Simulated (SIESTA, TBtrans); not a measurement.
# 5 atomic layers of GaAs(001), As-terminated, between Pd(100) leads (relaxed at zero bias, lead layers held): electron transport, first of a series, part 3 of 5

How does the conductance change along a series of junctions, the first being 5 atomic layers of GaAs(001), As-terminated, between Pd(100) leads (relaxed at zero bias, lead layers held)? The current runs along the third cell vector; the first and last atoms are layers of the leads.

SIESTA 5.4.2 and TBtrans 5.4.2; PBE, numerical atomic orbitals (DZP), PseudoDojo norm-conserving files converted to PSML; Green functions with half-infinite leads (the session's first sound run).

So far. Step 3 (One principal layer of the lead): SIESTA lists orbital radii in bohr. The longest on the lead's atoms, 7.50 bohr, is 3.97 Å, so two such orbitals overlap up to 7.94 Å; the nearest atoms of layers two apart are 10.05 Å apart. The projectors of the pseudopotentials let the Hamiltonian reach a little farther than the overlap. Step 4 (The junction at zero bias, 31 atoms, case layers 5): This run is periodic; the leads' self-energies come in only at the next step.

In doubt: a PseudoDojo file used here is known to give poor structures and forces, which bears on pressures, cells, forces and phonons.

## Step 5: Transmission at zero bias, 31 atoms, case layers 5

This step: PBE, numerical atomic orbitals (DZP), PseudoDojo norm-conserving files converted to PSML; Hamiltonian of the periodic cell between leads' self-energies (TBtrans 5.4.2).

T(E) comes from the Green function of the saved Hamiltonian with both leads attached, energy by energy.

File TBT.fdf:

```
TS.Voltage 0 eV
TBT.HS DEV.TSHS
%block TBT.k
  14 0 0 0.0
  0 14 0 0.0
  0 0 1 0.0
%endblock TBT.k
%block TBT.Contour.line
  from -1.02 eV to 1.02 eV
  delta 0.04 eV
  method mid-rule
%endblock TBT.Contour.line
TBT.T.Bulk true
TBT.DOS.Gf true
TBT.T.Eig 0
TBT.Elecs.Eta 0.0001 eV
%include DEV.fdf
```

On the command line:

```bash
$ OMP_NUM_THREADS=1 mpirun -n 4 tbtrans TBT.fdf > s0.tbt0.out
```

The program printed:

```text
[set-up: chosen lines alone; mixer, timer, moment and ruler lines and repeats of a warning are left out throughout]
                           *  WELCOME TO TBtrans  *
reinit: Reading from file TBT.fdf
reinit: System Label: DEV
tbt: Number of transport k-points = 100
tbt: Electronic temperature (reference)             =  300.0000 K
tbt: No applied bias
tbt:           >> Electrodes <<
tbt: >> Left
tbt:   Chemical shift                               =    0.000000 eV
tbt:   Electronic temperature                       =  300.000000 K
tbt:   Electrode self-energy imaginary Eta          =  0.1000E-03 eV
tbt: >> Right
tbt:   Chemical shift                               =    0.000000 eV
tbt:   Electronic temperature                       =  300.000000 K
tbt:   Electrode self-energy imaginary Eta          =  0.1000E-03 eV
ts:              >> TBtrans contour <<
 Left principal cell is perfect!
 Right principal cell is perfect!
Region (15): [A]-device
  [ 9 -- 23 ]
  [ 1 -- 8 ]
  [ 9 -- 14 ]
  [ 24 -- 31 ]
  [ 17 -- 23 ]
Region (3): [TRI] device region
tbt: [memory] sum of electrode and sparse: 14.370 MB
tbt: Estimated file size of DEV.TBT.nc: 11.430 MB
[...]
Currents (ensure entire Fermi function window):
Left -> Right, V [V] / I [A]:  0.00000     V /  0.00000     A
Left -> Right, V [V] / P [W]:  0.00000     V /  0.00000     W
```

The job ended after 8 min (4 MPI ranks of Arm Neoverse V1, shared host; peak memory 0.24 GiB).

This step gave:

```
transmission at the Fermi level : 0.4069
open channels of the lead       : 3.163
conductance                     : 0.4126 G₀
conductance per area            : 2.06e14 S/m²
thermopower                     : 8.554 μV/K
```

One spin. Table of transmission by energy, zero at the Fermi level:

energy (eV), transmission and a bar from the least value:
```
   -1.000      0.422 #############
   -0.920      0.460 #################
   -0.880      0.521 #######################
   -0.800      0.515 ######################
   -0.760      0.531 ########################
   -0.720      0.483 ###################
   -0.640      0.546 #########################
   -0.600      0.597 ##############################
   -0.520      0.536 ########################
   -0.440      0.556 ##########################
   -0.360      0.547 #########################
   -0.320      0.534 ########################
   -0.240      0.498 #####################
   -0.160      0.456 #################
   -0.120      0.462 #################
   -0.040      0.435 ###############
    0.000      0.407 ############
    0.040      0.398 ###########
    0.120      0.354 #######
    0.160      0.328 ####
    0.240      0.290 #
    0.320      0.326 ####
    0.360      0.329 #####
    0.400      0.329 #####
    0.440      0.318 ####
    0.520      0.280 
    0.600      0.343 ######
    0.640      0.362 ########
    0.720      0.345 ######
    0.800      0.341 ######
    0.880      0.328 ####
    0.920      0.347 ######
    1.000      0.391 ##########
```

At the mean Fermi level; k in fractions of b1, b2. Transmission by k, the first 40 of 100 rows:

```csv
k1,k2,weight,t
-0.4286,0,0.0102,0.8607
-0.3571,0,0.0102,0.8224
-0.2857,0,0.0102,0.5778
-0.2143,0,0.0102,0.1184
-0.1429,0,0.0102,0.598
-0.07143,0,0.0102,1.119
0,0,0.005102,1.147
0.5,0,0.005102,0.8446
-0.4286,0.07143,0.0102,1.096
-0.3571,0.07143,0.0102,0.7188
-0.2857,0.07143,0.0102,0.6584
-0.2143,0.07143,0.0102,0.385
-0.1429,0.07143,0.0102,0.06109
-0.07143,0.07143,0.0102,0.9867
0,0.07143,0.0102,1.134
0.07143,0.07143,0.0102,0.9867
0.1429,0.07143,0.0102,0.06109
0.2143,0.07143,0.0102,0.385
0.2857,0.07143,0.0102,0.6584
0.3571,0.07143,0.0102,0.7188
0.4286,0.07143,0.0102,1.096
0.5,0.07143,0.0102,1.091
-0.4286,0.1429,0.0102,0.275
-0.3571,0.1429,0.0102,0.2787
-0.2857,0.1429,0.0102,0.6222
-0.2143,0.1429,0.0102,0.9041
-0.1429,0.1429,0.0102,0.3941
-0.07143,0.1429,0.0102,0.1205
0,0.1429,0.0102,0.6151
0.07143,0.1429,0.0102,0.1205
0.1429,0.1429,0.0102,0.3941
0.2143,0.1429,0.0102,0.9041
0.2857,0.1429,0.0102,0.6222
0.3571,0.1429,0.0102,0.2787
0.4286,0.1429,0.0102,0.275
0.5,0.1429,0.0102,0.3994
-0.4286,0.2143,0.0102,0.06509
-0.3571,0.2143,0.0102,0.03306
-0.2857,0.2143,0.0102,0.2689
-0.2143,0.2143,0.0102,0.9176
```

Mulliken DOS an atom, one spin over height of the atomic layer and energy from the Fermi level.

Values in states/eV, 22 rows by 10 columns, each cell a mean:
```
0.39 0.18 0.27 0.13 0.11 0.13 0.27 0.20 0.15 0.13
0.35 0.12 0.16 0.09 0.09 0.09 0.16 0.14 0.14 0.12
0.33 0.12 0.15 0.09 0.08 0.09 0.14 0.14 0.13 0.10
0.33 0.14 0.15 0.09 0.08 0.09 0.15 0.15 0.13 0.11
0.37 0.16 0.18 0.10 0.08 0.10 0.18 0.18 0.14 0.12
0.50 0.16 0.17 0.10 0.08 0.10 0.17 0.19 0.17 0.16
0.38 0.19 0.17 0.11 0.09 0.11 0.17 0.21 0.17 0.14
0.33 0.23 0.20 0.13 0.09 0.13 0.20 0.24 0.18 0.13
0.47 0.24 0.19 0.12 0.09 0.13 0.20 0.27 0.26 0.28
0.56 0.28 0.19 0.15 0.10 0.15 0.20 0.30 0.44 0.54
1.02 0.35 0.18 0.14 0.09 0.14 0.18 0.35 0.75 1.02
2.80 0.46 0.19 0.15 0.10 0.15 0.19 0.55 1.07 1.48
1.86 0.58 0.16 0.14 0.10 0.14 0.16 0.62 1.25 1.83
2.18 0.65 0.15 0.14 0.11 0.14 0.16 0.73 1.25 1.61
1.98 0.65 0.14 0.14 0.11 0.14 0.14 0.65 1.19 1.28
1.93 0.63 0.14 0.15 0.11 0.15 0.14 0.66 1.19 1.15
2.14 0.65 0.14 0.14 0.11 0.14 0.14 0.63 1.11 0.97
2.07 0.60 0.14 0.16 0.12 0.16 0.14 0.64 1.09 0.85
2.62 0.61 0.14 0.14 0.11 0.15 0.14 0.67 1.10 0.84
1.81 0.66 0.15 0.15 0.12 0.16 0.17 0.76 1.13 0.95
1.72 0.68 0.13 0.14 0.12 0.15 0.15 0.95 1.44 0.82
1.82 0.66 0.12 0.11 0.09 0.11 0.12 0.71 0.95 0.86
```
Columns: height of the atomic layer (Å) from 8.87 to 24.3 (not evenly spaced); rows upwards: energy from the Fermi level (eV) from -1 to 1.

One spin. Table of open channels of the lead by energy, zero at the Fermi level:

| energy (eV) | open channels of the lead |
| --- | --- |
| -1.000 | 4.45 |
| -0.960 | 4.53 |
| -0.880 | 4.36 |
| -0.840 | 4.28 |
| -0.800 | 4.30 |
| -0.720 | 4.36 |
| -0.680 | 4.30 |
| -0.640 | 4.51 |
| -0.560 | 4.42 |
| -0.520 | 4.45 |
| -0.440 | 4.55 |
| -0.400 | 4.77 |
| -0.360 | 4.65 |
| -0.280 | 4.79 |
| -0.240 | 4.61 |
| -0.200 | 4.65 |
| -0.120 | 4.61 |
| -0.080 | 4.26 |
| -0.040 | 3.65 |
| 0.000 | 3.16 |
| 0.040 | 2.69 |
| 0.080 | 2.27 |
| 0.120 | 1.98 |
| 0.200 | 1.68 |
| 0.240 | 1.47 |
| 0.280 | 1.19 |
| 0.360 | 1.19 |
| 0.400 | 1.23 |
| 0.440 | 1.31 |
| 0.520 | 1.31 |
| 0.560 | 1.29 |
| 0.640 | 1.33 |
| 0.680 | 1.33 |
| 0.720 | 1.33 |
| 0.800 | 1.33 |
| 0.840 | 1.41 |
| 0.880 | 1.45 |
| 0.960 | 1.45 |
| 1.000 | 1.45 |

One spin; device region. Density of states, device against energy, zero at the Fermi level; read off at these points:

```
energy (eV)  density of states, device (states/eV)
     -1.000                                   10.4
     -0.920                                   10.4
     -0.880                                   13.8
     -0.800                                   12.2
     -0.720                                   11.2
     -0.680                                   13.9
     -0.600                                   11.5
     -0.520                                   11.1
     -0.440                                   12.1
     -0.320                                   12.3
     -0.240                                   12.9
     -0.200                                   14.7
     -0.160                                   13.7
     -0.040                                   16.2
      0.000                                   8.28
      0.040                                   8.55
      0.160                                   4.90
      0.240                                   3.58
      0.320                                   3.01
      0.440                                   2.85
      0.520                                   2.90
      0.600                                   2.54
      0.720                                   2.18
      0.800                                   2.21
      0.920                                   2.42
      1.000                                   2.66
```

The conductance is 0.413 G0. The layers next to the electrodes carry up to 3.1 times the density of states of their neighbours, as a mean over the energy window, which a clean join to the bulk electrodes would not give, so these densities of states aren't the junction's own. In two junctions of this kind that were run again with their own Hamiltonian in the electrode layers, the excess vanished and the conductance moved by 4 and 5 % (one of them with a smaller broadening too); single k-points can move more. By hand: With G0 = 2e²/h = 77.48 µS, G = 0.413 × 77.48 µS = 32.0 µS, a resistance of 31.3 kΩ a cell. Mott's formula S = −(π²k²T/3e) d ln T/dE has the factor 7.33 µV/K × eV at 300 K; T(−0.05 eV) = 0.4412 and T(+0.05 eV) = 0.3922 give a slope of -1.18 per eV and S ≈ 8.62 µV/K, against 8.55 from the full integral. Per area that is a resistance of 0.00486 Ω µm², or 4.23 fΩ m² once the contact resistance of the lead's 3.189 channels (thermal mean) is taken off.

## Step 6: The junction at zero bias, 35 atoms, case layers 9

This step: PBE, numerical atomic orbitals (DZP), PseudoDojo norm-conserving files converted to PSML; periodic run of the junction (SIESTA 5.4.2).

System of this step: 9 atomic layers of GaAs(001), As-terminated, between Pd(100) leads as built, then relaxed. The cell holds 35 atoms: 26 Pd, 5 As and 4 Ga. Its edges and angles: a = 3.940 Å, b = 3.940 Å, c = 39.035 Å, α = 90.0°, β = 90.0°, γ = 90.0°. Regions: left electrode layer, 8 atoms (8 Pd); scattering region, 19 atoms (10 Pd, 5 As and 4 Ga); right electrode layer, 8 atoms (8 Pd). The structure's axis is c.

Changed here: layers 9.

File DEV.fdf:

```
SystemLabel DEV
NumberOfAtoms 35
NumberOfSpecies 3
%block ChemicalSpeciesLabel
  1 46 Pd
  2 33 As
  3 31 Ga
%endblock ChemicalSpeciesLabel
LatticeConstant 1.0 Ang
%block LatticeVectors
  3.940000 0.000000 0.000000
  0.000000 3.940000 0.000000
  0.000000 0.000000 39.035142
%endblock LatticeVectors
AtomicCoordinatesFormat Ang
%block AtomicCoordinatesAndAtomicSpecies
  0.000000 0.000000 0.985000 1
  1.970000 1.970000 0.985000 1
  1.970000 0.000000 2.955000 1
  0.000000 1.970000 2.955000 1
  0.000000 0.000000 4.925000 1
  1.970000 1.970000 4.925000 1
  1.970000 0.000000 6.895000 1
  0.000000 1.970000 6.895000 1
  0.000000 0.000000 8.893350 1
  1.970000 1.970000 8.851221 1
  1.970000 -0.000000 10.813932 1
  0.000000 1.970000 10.936048 1
  0.000000 0.000000 12.480972 2
  1.970000 0.000000 14.112736 3
  1.970000 1.970000 15.586803 2
  -0.000000 1.970000 17.066388 3
  0.000000 -0.000000 18.532998 2
  1.970000 -0.000000 19.999118 3
  1.970000 1.970000 21.478768 2
  -0.000000 1.970000 22.952731 3
  -0.000000 -0.000000 24.583596 2
  1.970000 0.000000 26.128571 1
  0.000000 1.970000 26.250358 1
  -0.000000 0.000000 28.172286 1
  1.970000 1.970000 28.215028 1
  1.970000 0.000000 30.179064 1
  -0.000000 1.970000 30.166772 1
  0.000000 0.000000 32.140142 1
  1.970000 1.970000 32.140142 1
  1.970000 0.000000 34.110142 1
  0.000000 1.970000 34.110142 1
  0.000000 0.000000 36.080142 1
  1.970000 1.970000 36.080142 1
  1.970000 0.000000 38.050142 1
  0.000000 1.970000 38.050142 1
%endblock AtomicCoordinatesAndAtomicSpecies
XC.Functional GGA
XC.Authors PBE
PAO.BasisSize DZP
PAO.EnergyShift 0.01 Ry
PAO.SplitNorm 0.15
Mesh.Cutoff 300 Ry
ElectronicTemperature 300 K
Spin non-polarized
MaxSCFIterations 200
SCF.MustConverge true
SCF.DM.Tolerance 0.0001
SCF.H.Tolerance 0.001 eV
SCF.Mixer.Method Pulay
SCF.Mixer.Weight 0.05
SCF.Mixer.History 10
WriteMullikenPop 1
%block kgrid.MonkhorstPack
  8 0 0 0.0
  0 8 0 0.0
  0 0 2 0.0
%endblock kgrid.MonkhorstPack
%block TS.Elecs
  Left
  Right
%endblock TS.Elecs
%block TS.Elec.Left
  HS ELEC.TSHS
  DM-init bulk
  chemical-potential Left
  semi-inf-direction -A3
  electrode-position 1
  bulk true
  Eta 0.0001 eV
  Out-of-core false
  tbt.Out-of-core false
%endblock TS.Elec.Left
%block TS.Elec.Right
  HS ELEC.TSHS
  DM-init bulk
  chemical-potential Right
  semi-inf-direction +A3
  electrode-position end -1
  bulk true
  Eta 0.0001 eV
  Out-of-core false
  tbt.Out-of-core false
%endblock TS.Elec.Right
%block TS.ChemPots
  Left
  Right
%endblock TS.ChemPots
%block TS.ChemPot.Left
  mu V/2
  contour.eq
    begin
      C-Left
      T-Left
    end
%endblock TS.ChemPot.Left
%block TS.Contour.C-Left
  part circle
  from -110.0 eV + V/2 to -10 kT + V/2
  points 40
  method g-legendre
%endblock TS.Contour.C-Left
%block TS.Contour.T-Left
  part tail
  from prev to inf
  points 10
  method g-fermi
%endblock TS.Contour.T-Left
%block TS.ChemPot.Right
  mu -V/2
  contour.eq
    begin
      C-Right
      T-Right
    end
%endblock TS.ChemPot.Right
%block TS.Contour.C-Right
  part circle
  from -110.0 eV - V/2 to -10 kT - V/2
  points 40
  method g-legendre
%endblock TS.Contour.C-Right
%block TS.Contour.T-Right
  part tail
  from prev to inf
  points 10
  method g-fermi
%endblock TS.Contour.T-Right
TS.Elecs.Neglect.Principal true
TS.Contours.Eq.Pole 2.5 eV
%block TS.Contours.nEq
  neq
%endblock TS.Contours.nEq
%block TS.Contour.nEq.neq
  part line
  from -|V|/2 - 5 kT to |V|/2 + 5 kT
  delta 0.02 eV
  method mid-rule
%endblock TS.Contour.nEq.neq
Diag.ParallelOverK true
SaveElectrostaticPotential true
DM.UseSaveDM true
SolutionMethod diagon
TS.HS.Save true
```

On the command line:

```bash
$ OMP_NUM_THREADS=1 mpirun -n 4 siesta DEV.fdf > s1.scf0.out
```

The program printed:

```text
[...]
initatomlists: Number of atoms, orbitals, and projectors:     35   656   630
siesta: k-grid: Number of k-points = 77
Attempting to read DM from file... Failed...
InitMesh: MESH = 48 x 48 x 432 = 995328
[...]
iscf     Eharris(eV)        E_KS(eV)     FreeEng(eV)     dDmax    Ef(eV) dHmax(eV)
[...]
scf:   35  -118579.666854  -118579.666857  -118579.804182  0.000043 -4.880703  0.001834
   scf:   36  -118579.666854  -118579.666856  -118579.804182  0.000021 -4.880681  0.001320
   scf:   37  -118579.666856  -118579.666856  -118579.804182  0.000010 -4.880688  0.002341
   scf:   38  -118579.666853  -118579.666855  -118579.804182  0.000009 -4.880694  0.000667
[...]
SCF Convergence by DM+H criterion
max |DM_out - DM_in|         :     0.0000094611
max |H_out - H_in|      (eV) :     0.0006671455
SCF cycle converged after 38 iterations
siesta:         Total = -118579.666855
siesta:         Fermi =      -4.880694
Job completed
```

The job ended after 16 min (4 MPI ranks; peak memory 1.7 GiB).

Counted from each run's Fermi level, the end layer's on-site energies lie 0.012 eV from those of the bulk electrode, a small step on average.

## Step 7: T(E) at 0 V, 35 atoms, case layers 9

This step: PBE, numerical atomic orbitals (DZP), PseudoDojo norm-conserving files converted to PSML; Hamiltonian of the periodic cell between leads' self-energies (TBtrans 5.4.2).

TBT.fdf is that of step 5.

On the command line:

```bash
$ OMP_NUM_THREADS=1 mpirun -n 4 tbtrans TBT.fdf > s1.tbt0.out
```

The program printed:

```text
[set-up: chosen lines alone; mixer, timer, moment and ruler lines and repeats of a warning are left out throughout]
                           *  WELCOME TO TBtrans  *
reinit: Reading from file TBT.fdf
reinit: System Label: DEV
tbt: Number of transport k-points = 100
tbt: Electronic temperature (reference)             =  300.0000 K
tbt: No applied bias
tbt:           >> Electrodes <<
tbt: >> Left
tbt:   Chemical shift                               =    0.000000 eV
tbt:   Electronic temperature                       =  300.000000 K
[...]
tbt:   Electronic temperature                       =  300.000000 K
tbt:   Electrode self-energy imaginary Eta          =  0.1000E-03 eV
ts:              >> TBtrans contour <<
 Left principal cell is perfect!
 Right principal cell is perfect!
Region (19): [A]-device
  [ 9 -- 27 ]
  [ 1 -- 8 ]
  [ 9 -- 14 ]
  [ 28 -- 35 ]
  [ 21 -- 27 ]
Region (3): [TRI] device region
tbt: [memory] sum of electrode and sparse: 16.038 MB
tbt: Estimated file size of DEV.TBT.nc: 12.831 MB
[...]
Currents (ensure entire Fermi function window):
Left -> Right, V [V] / I [A]:  0.00000     V /  0.00000     A
Left -> Right, V [V] / P [W]:  0.00000     V /  0.00000     W
```

Run time: 8.3 min. Hardware: 4 MPI ranks; peak memory 0.25 GiB.

One spin. The transmission by energy, zero at the Fermi level:

energy (eV), transmission and a bar from the least value:
```
   -1.000      0.153 ##############################
   -0.920      0.126 #####################
   -0.800      0.092 #########
   -0.720      0.091 #########
   -0.600      0.097 ###########
   -0.520      0.101 ############
   -0.480      0.119 ###################
   -0.440      0.105 ##############
   -0.320      0.141 ##########################
   -0.240      0.130 ######################
   -0.160      0.131 #######################
   -0.120      0.145 ###########################
   -0.040      0.136 ########################
    0.000      0.131 ######################
    0.040      0.126 #####################
    0.120      0.147 ############################
    0.160      0.137 #########################
    0.240      0.063 
    0.320      0.068 ##
    0.440      0.070 ##
    0.520      0.086 ########
    0.600      0.088 ########
    0.720      0.110 ###############
    0.800      0.130 ######################
    0.920      0.138 #########################
    1.000      0.151 #############################
```

The conductance is 0.132 G0, 0.32 times that of the case layers 5. The layers next to the electrodes carry up to 3.6 times the density of states of their neighbours, as a mean over the energy window, which a clean join to the bulk electrodes would not give, so these densities of states aren't the junction's own. In two junctions of this kind that were run again with their own Hamiltonian in the electrode layers, the excess vanished and the conductance moved by 4 and 5 % (one of them with a smaller broadening too); single k-points can move more. Per area that is a resistance of 0.0151 Ω µm².

## Step 8: T(E) at 0 V, 39 atoms, case layers 13

System of this step: 13 atomic layers of GaAs(001), As-terminated, between Pd(100) leads as built, then relaxed. The cell holds 39 atoms: 26 Pd, 7 As and 6 Ga. Its edges and angles: a = 3.940 Å, b = 3.940 Å, c = 44.945 Å, α = 90.0°, β = 90.0°, γ = 90.0°. Regions: left electrode layer, 8 atoms (8 Pd); scattering region, 23 atoms (10 Pd, 7 As and 6 Ga); right electrode layer, 8 atoms (8 Pd). The structure's axis is c.

Changed here: layers 13. The self-consistent run for this step, of the same form as before, is left out; it ended after 35 cycles.

TBT.fdf is that of step 7.

On the command line:

```bash
$ OMP_NUM_THREADS=1 mpirun -n 4 tbtrans TBT.fdf > s2.tbt0.out
```

The program printed:

```text
[set-up: chosen lines alone; mixer, timer, moment and ruler lines and repeats of a warning are left out throughout]
                           *  WELCOME TO TBtrans  *
reinit: Reading from file TBT.fdf
reinit: System Label: DEV
tbt: Number of transport k-points = 100
tbt: Electronic temperature (reference)             =  300.0000 K
tbt: No applied bias
tbt:           >> Electrodes <<
tbt: >> Left
tbt:   Chemical shift                               =    0.000000 eV
tbt:   Electronic temperature                       =  300.000000 K
[...]
tbt:   Electronic temperature                       =  300.000000 K
tbt:   Electrode self-energy imaginary Eta          =  0.1000E-03 eV
ts:              >> TBtrans contour <<
 Left principal cell is perfect!
 Right principal cell is perfect!
Region (23): [A]-device
  [ 9 -- 31 ]
  [ 1 -- 8 ]
  [ 9 -- 14 ]
  [ 32 -- 39 ]
  [ 25 -- 31 ]
Region (4): [TRI] device region
tbt: [memory] sum of electrode and sparse: 17.662 MB
tbt: Estimated file size of DEV.TBT.nc: 14.232 MB
[...]
Currents (ensure entire Fermi function window):
Left -> Right, V [V] / I [A]:  0.00000     V /  0.00000     A
Left -> Right, V [V] / P [W]:  0.00000     V /  0.00000     W
```

Elapsed: 8.5 min, on 4 MPI ranks; peak memory 0.26 GiB.

One spin. The transmission by energy, zero at the Fermi level:

| energy (eV) | transmission |
| --- | --- |
| -1.000 | 0.106 |
| -0.920 | 0.0798 |
| -0.800 | 0.0456 |
| -0.720 | 0.0500 |
| -0.680 | 0.0746 |
| -0.600 | 0.0312 |
| -0.520 | 0.0236 |
| -0.440 | 0.0217 |
| -0.320 | 0.0231 |
| -0.240 | 0.0228 |
| -0.160 | 0.0245 |
| -0.040 | 0.0307 |
| 0.000 | 0.0358 |
| 0.040 | 0.0255 |
| 0.160 | 0.0580 |
| 0.240 | 0.0217 |
| 0.320 | 0.0177 |
| 0.440 | 0.0202 |
| 0.520 | 0.0251 |
| 0.600 | 0.0344 |
| 0.720 | 0.0551 |
| 0.800 | 0.0672 |
| 0.920 | 0.0842 |
| 1.000 | 0.106 |

The conductance is 0.0311 G0, 0.075 times that of the case layers 5. That is a thermal mean; T at the Fermi level itself gives 0.0358 G0, and T(E) is not smooth near it. Per area that is a resistance of 0.0645 Ω µm².

(Part 3 of 5 ends here.)

[Logs are printed without paths, hosts, clocks, repeated set-up lines and the standing remarks that a program may print on its own settings, such as how far it seeks lower states.]

[Hosts, paths, dates, database ids (printed as entryN), source tags and the programs' standing remarks are cut or masked in the printed files.]

[The hand estimate by Mott's formula is printed only where it lies within 25 % of the full integral.]
